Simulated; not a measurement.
# Rh(111) / 5.0 Å / 1 layer Zn(0001) / 5.0 Å / Rh(111): current against voltage, part 2 of 2

Does scattering inside the middle film matter for Rh(111) / 5.0 Å / 1 layer Zn(0001) / 5.0 Å / Rh(111)?

unnamed code; plane-wave DFT, PBE, PAW files; density and current solved under bias between two reservoirs (Landauer), atoms on ideal sites; PAW set soft_1.

So far. Step 2 (With a voltage probe of 25 meV): The biased cycles converged, and the potential of a lead differs from one period to the next by at most 27 meV, within some hundredths of an eV as wanted.

**3. Coherent transport alone**

The probe is taken away, which leaves coherent transport: elastic scattering and the film's resonances stay, the loss of phase and energy in the film goes, and states bound in the film are filled by rule, by the side they lie on.

input.yaml

```yaml
crystal:
  lattice:
    - [2.6891977995, 0.0, 0.0]
    - [-1.3445988998, 2.3289136102, 0.0]
    - [0.0, 0.0, 72.3058577926]
  atoms:
    - { symbol: Rh, position: [0.0, 0.0, 0.0968109668] }
    - { symbol: Rh, position: [0.3333333333, 0.6666666667, 0.1271780889] }
    - { symbol: Rh, position: [0.6666666667, 0.3333333333, 0.1575452109] }
    - { symbol: Rh, position: [0.0, 0.0, 0.187912333] }
    - { symbol: Rh, position: [0.3333333333, 0.6666666667, 0.218279455] }
    - { symbol: Rh, position: [0.6666666667, 0.3333333333, 0.2486465771] }
    - { symbol: Rh, position: [0.0, 0.0, 0.2790136991] }
    - { symbol: Rh, position: [0.3333333333, 0.6666666667, 0.3093808212] }
    - { symbol: Rh, position: [0.6666666667, 0.3333333333, 0.3397479433] }
    - { symbol: Rh, position: [0.0, 0.0, 0.3701150653] }
    - { symbol: Rh, position: [0.3333333333, 0.6666666667, 0.4004821874] }
    - { symbol: Rh, position: [0.6666666667, 0.3333333333, 0.4308493094] }
    - { symbol: Zn, position: [0.3333333333, 0.6666666667, 0.5] }
    - { symbol: Rh, position: [0.3333333333, 0.6666666667, 0.5691506906] }
    - { symbol: Rh, position: [0.6666666667, 0.3333333333, 0.5995178126] }
    - { symbol: Rh, position: [0.0, 0.0, 0.6298849347] }
    - { symbol: Rh, position: [0.3333333333, 0.6666666667, 0.6602520567] }
    - { symbol: Rh, position: [0.6666666667, 0.3333333333, 0.6906191788] }
    - { symbol: Rh, position: [0.0, 0.0, 0.7209863009] }
    - { symbol: Rh, position: [0.3333333333, 0.6666666667, 0.7513534229] }
    - { symbol: Rh, position: [0.6666666667, 0.3333333333, 0.781720545] }
    - { symbol: Rh, position: [0.0, 0.0, 0.812087667] }
    - { symbol: Rh, position: [0.3333333333, 0.6666666667, 0.8424547891] }
    - { symbol: Rh, position: [0.6666666667, 0.3333333333, 0.8728219111] }
    - { symbol: Rh, position: [0.0, 0.0, 0.9031890332] }
kpoints:
  mp_grid: { grid: [8, 8, 1] }
hamiltonian:
  xc: pbe
  pseudopotentials: { kind: paw, paw: { folder: soft_1 } }
scf:
  occupations: { method: fermi_dirac, width: 0.1 }
  max_iter: 80
output:
  current_voltage:
    leads: [[5, 6], [18, 19]]
    bias: [0.5]
    kmesh: [16, 16]
    de: 0.036
    electrode_ends: [11, 13]
  write_potential: true
  write_density: true
  volumetric_format: npy
```

Run with:

```
$ dft run input.yaml --threads 4 --pin off --max-ram 15360MiB --backend cpu --events-out ev --progress --plain --runs-dir out
```

Numbers of over 12 decimals in the logs are rounded to 6 here.

What it wrote:

```text
[...]
Crystal: 25 atoms, lattice volume = 452.845 Å³
Basis set: ecut = 420 eV, 8983 PW (Γ)
Bands: 252, of which v1, the nominal top of the filled ones, is band 210 counted from 1 (209 counted from 0)
Symmetry: 6 space group operations
[...]
k-points: 10 of 64 (time reversal used)
[...]
SCF iter   1: F=—  HF=-156997.598683 eV  |F-HF|=—  |Δ(HF+E_count)|=         —  Δρ=8.97e-2  dr2=9.95e1  ethr=3.10e-3  ⟨swp⟩=6.2  Hψ=8940  notcnv=0  defer=57
[...]
SCF iter  12: F=-156986.330773 eV  HF=-156986.330773 eV  |F-HF|=2.43e-8  |Δ(HF+E_count)|=   2.87e-8  Δρ=1.65e-6  dr2=4.09e-8  ethr=2.38e-11  ⟨swp⟩=12.4  Hψ=7888  notcnv=0
SCF 1 converged in 12 iterations: F = -156986.330773 eV  dr2 = 4.09e-8
[...]
bias +0 V, iteration  1: dr2 5.17e-2 eV, mean Fermi level 15.5463 eV
bias +0 V, iteration  2: dr2 2.50e-3 eV, mean Fermi level 15.5471 eV
bias +0 V, iteration  3: dr2 8.56e-4 eV, mean Fermi level 15.5456 eV
bias +0 V, iteration  4: dr2 5.62e-5 eV, mean Fermi level 15.5468 eV
bias +0 V, iteration  5: dr2 1.11e-5 eV, mean Fermi level 15.5473 eV
bias +0 V, iteration  6: dr2 1.34e-6 eV, mean Fermi level 15.5475 eV
bias +0 V, iteration  7: dr2 1.50e-7 eV, mean Fermi level 15.5476 eV
bias +0 V, iteration  8: dr2 1.23e-8 eV, mean Fermi level 15.5476 eV
bias +0.5 V, iteration  1: dr2 2.86e3 eV, mean Fermi level 15.5373 eV
bias +0.5 V, iteration  2: dr2 9.88e2 eV, mean Fermi level 15.5513 eV
bias +0.5 V, iteration  3: dr2 1.16e0 eV, mean Fermi level 15.5424 eV
bias +0.5 V, iteration  4: dr2 1.49e-1 eV, mean Fermi level 15.5466 eV
bias +0.5 V, iteration  5: dr2 2.14e-4 eV, mean Fermi level 15.5477 eV
bias +0.5 V, iteration  6: dr2 1.13e-4 eV, mean Fermi level 15.5477 eV
bias +0.5 V, iteration  7: dr2 8.32e-6 eV, mean Fermi level 15.5477 eV
bias +0.5 V, iteration  8: dr2 1.19e-6 eV, mean Fermi level 15.5476 eV
bias +0.5 V, iteration  9: dr2 2.32e-7 eV, mean Fermi level 15.5476 eV
bias +0.5 V, iteration 10: dr2 8.44e-8 eV, mean Fermi level 15.5476 eV
transmission: 144 of 1440 steps passed
transmission: 288 of 1440 steps passed
[...]
transmission: 1440 of 1440 steps passed
[...]
SCF converged after 12 iterations
Free energy (F): -156986.330773 eV
[...]
Internal energy: -156985.042532 eV  (E = F + TS)
E sigma→0 (E₀):  -156985.686653 eV
Entropy (-TS):   -1.288241 eV (-51.530 meV/atom)
Fermi energy:    15.545440 eV
[...]
--- Band table (eV; the first three rows and the last of 10) ---
  k-point 0: bands = [... 206 lower, 14.5257, 14.5257, 14.5994, 14.5994, 14.5995, 14.5995, 14.6193, 14.7705, ... 38 higher]
  k-point 1: bands = [... 206 lower, 14.3836, 14.3836, 14.3927, 14.4306, 14.5094, 14.5347, 14.5803, 14.5803, ... 38 higher]
  k-point 2: bands = [... 206 lower, 14.5740, 14.5740, 14.6122, 14.6169, 14.7092, 14.7093, 14.8363, 14.8363, ... 38 higher]
  k-point 9: bands = [... 206 lower, 15.6967, 15.7468, 15.7469, 15.8708, 15.8708, 15.8849, 15.8849, 15.9798, ... 38 higher]
--- Current–voltage curve ---
[...]
electrodes : end at 31.15 and 41.15 Å
  density    : 266 bands, filled at a thermal energy of 1.000e-1 eV; current at 300 K
[...]
At 0 V the conductance is 6.1646e-6 S, 9.8430e13 S/m².
```

Wall time 5.7 min (4 threads of Arm Neoverse V2, shared host); peak memory 2.9 GiB; 21 min of CPU time.

This step gave:

* conductance at 0 V: 9.84e13 S/m²
* conductance at 0 V per cell: 0.07956 G₀
* current at 0.5 V: 2.51e-6 A
* voltage drop at 0.5 V: 0.4910 V
* I/V at the lowest positive bias, per cell: 0.06480 G₀

Cell area 6.263 Å². Table of current through one cell, I by bias:

| bias (V) | current through one cell, I (μA) |
| --- | --- |
| 0.000 | 0 |
| 0.500 | 2.51 |

Curves for up to five of the biases; the window between the two Fermi levels is ±V/2. The transmission per spin, zone mean by energy, zero at the mean Fermi level; read off at these points:

| energy (eV) | 0 V | 0.5 V |
| --- | --- | --- |
| -0.540 | - | 0.0228 |
| -0.504 | - | 0.0256 |
| -0.432 | - | 0.0338 |
| -0.396 | - | 0.0378 |
| -0.324 | - | 0.0393 |
| -0.288 | 0.0416 | 0.0372 |
| -0.252 | 0.0577 | 0.0504 |
| -0.216 | 0.0476 | 0.0352 |
| -0.180 | 0.0541 | 0.0409 |
| -0.144 | 0.0670 | 0.0481 |
| -0.108 | 0.0836 | 0.0568 |
| -0.072 | 0.0781 | 0.0641 |
| -0.036 | 0.0811 | 0.0718 |
| 0.000 | 0.0812 | 0.0776 |
| 0.036 | 0.0785 | 0.0803 |
| 0.072 | 0.0745 | 0.0792 |
| 0.144 | 0.0686 | 0.0729 |
| 0.180 | 0.0685 | 0.0709 |
| 0.216 | 0.0702 | 0.0708 |
| 0.288 | 0.0765 | 0.0764 |
| 0.324 | - | 0.0789 |
| 0.396 | - | 0.0761 |
| 0.432 | - | 0.0730 |
| 0.504 | - | 0.0680 |
| 0.540 | - | 0.0659 |

Table of open channels of the leads at 0 V, zone mean by energy, zero at the Fermi level:

| energy (eV) | channels left | channels right |
| --- | --- | --- |
| -0.288 | 1.52 | 1.52 |
| -0.252 | 1.52 | 1.52 |
| -0.216 | 1.62 | 1.62 |
| -0.180 | 1.71 | 1.71 |
| -0.144 | 1.76 | 1.76 |
| -0.108 | 1.80 | 1.80 |
| -0.072 | 1.88 | 1.88 |
| -0.036 | 1.88 | 1.88 |
| 0.000 | 1.88 | 1.88 |
| 0.036 | 1.85 | 1.85 |
| 0.072 | 1.85 | 1.85 |
| 0.108 | 1.95 | 1.95 |
| 0.144 | 1.80 | 1.80 |
| 0.180 | 1.80 | 1.80 |
| 0.216 | 1.90 | 1.90 |
| 0.252 | 1.99 | 1.99 |
| 0.288 | 1.97 | 1.97 |

Table of Hartree potential energy less that at 0 V, planar mean, 0.5 V by z:

z (Å), Hartree potential energy less that at 0 V, planar mean, 0.5 V (eV) and a bar from the least value:
```
      0.0     -0.002 ###############
      2.5      0.115 ######################
      5.0      0.227 #############################
      7.5      0.250 ##############################
     10.0      0.250 ##############################
     12.5      0.248 ##############################
     15.0      0.247 ##############################
     17.5      0.247 ##############################
     20.0      0.248 ##############################
     22.5      0.249 ##############################
     25.0      0.246 ##############################
     27.5      0.243 ##############################
     30.0      0.243 ##############################
     32.5      0.223 ############################
     35.0      0.021 ################
     37.5     -0.025 #############
     40.0     -0.231 #
     42.5     -0.243 
     45.0     -0.245 
     47.5     -0.248 
     50.0     -0.249 
     52.5     -0.246 
     55.0     -0.246 
     57.5     -0.246 
     60.0     -0.248 
     62.5     -0.250 
     65.0     -0.249 
     67.5     -0.221 ##
     70.0     -0.110 ########
```

The conductance at 0 V is 9.8e13 S/m², 1.4 % over the 9.7e13 S/m² of the last finished run.

**4. What came out**

```
conductance at 0 V, with the probe       : 9.7e13 S/m²
current density at 0.5 V, with the probe : 4.05e13 A/m²
voltage drop at 0.5 V, with the probe    : 0.491 V
```

What this shows: With the voltage probe the junction passes 4.1e13 A/m² at 0.5 V and has a conductance of 9.7e13 S/m² at 0 V. With 0.078 G0 per surface cell the junction lies between tunnelling and contact. 98.2 % of the bias falls between the cuts in the two leads at 0.5 V, the rest at the reservoirs. On every other k-point the current with the probe differs by up to 7.4 % (at 0.5 V), a sign, though no proof, that the mesh serves. On every other k-point the current without the probe differs by up to 11 % (at 0.5 V), so the mesh isn't converged. With the voltage probe the current at 0.5 V is 1.01 times that of coherent transport alone, a difference no larger than the currents' own change on the half mesh. Zn(0001) is stretched by 0.92 % in plane to fit Rh(111).

[Logs are printed without paths, hosts, clocks, repeated set-up lines and the standing remarks that a program may print on its own settings, such as how far it seeks lower states.]

[Hosts, paths, dates, database ids (printed as entryN), source tags and the programs' standing remarks are cut or masked in the printed files.]
